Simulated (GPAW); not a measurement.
Entries from a set of simulations; values are calculated unless marked as measured.

### wurtzite (AlN)₁₋ₓ(InN)ₓ at x = 0: the N K absorption edge

It takes space group P6_3mc (No. 186, hexagonal). The conventional cell has a = 3.112 Å, b = 3.112 Å, c = 4.982 Å, α = 90.00°, β = 90.00°, γ = 120.00°. Nearest to Al lie 4 N at 1.89 to 1.90 Å. N has 4 Al at 1.89 to 1.90 Å nearest. Farther neighbours and most contacts between anions are not listed.

- method: X-ray absorption from dipole matrix elements to empty bands, plane-wave PAW PBE (and 2 further levels or steps)
- program: GPAW 26.7.0
- settings of one run: absorber element N, edge K, core hole XCH, cutoff 500 eV, 3×3×3 k-mesh, smearing width 0.04 eV, charge keyword -1 e, hole distance 4.982 Å, k mesh spectrum 4×4×4, empty bands 87, core width tabulated 0.1163 eV
- cost: 6 runs, 4.6 min in all on 4 MPI ranks of Intel Xeon Platinum 8223CL at 3.00GHz (Skylake/Cascade Lake), shared host (the runs of this entry)
- notes: The holes are only 5.0 Å apart, so the shape is probably not converged with cell size; no larger cell was run here. The mesh is coarse (0.32 Å⁻¹ between points), so small maxima may be mesh ripples.
- absorber and edge: N K, atom 2 of the ground-state input (counted from 1)
- surroundings: 3 Al at 1.89 Å and 1 Al at 1.90 Å (tetrahedral)
- highest intensity below 16 eV: 5.0 eV above the zero, height 2.27
- photon energy of the zero, with the added terms: 399.4 eV (raw 407.3 eV; uncertain by a few eV)

The N K edge of atom 2, with 3 Al at 1.89 Å and 1 Al at 1.90 Å (tetrahedral), has its highest intensity of the first 16 eV at 5.0 eV above the zero, near 404 eV in photon energy (uncertain by a few eV), 2.3 times the mean level of the first 20 eV (Gaussian full width 0.9 eV up to 4 eV, rising linearly to 3.5 eV at 25 eV). At the N K edge of atom 2 polarisation matters most near 4.6 eV, where the curves differ by 0.9 on this scale.

[Hosts, paths, dates, database ids (printed as entryN), source tags and the programs' standing remarks are cut or masked in the printed files.]

[Lists of maxima count a maximum above −3 eV only where it reaches 4 % of the highest in the window and stands out from its surroundings by 2 % of it (1.5 % where it reaches 55 %); shoulders and weaker maxima are passed over, and of the rest the first, up to two pre-edge ones and the few strongest are named.]
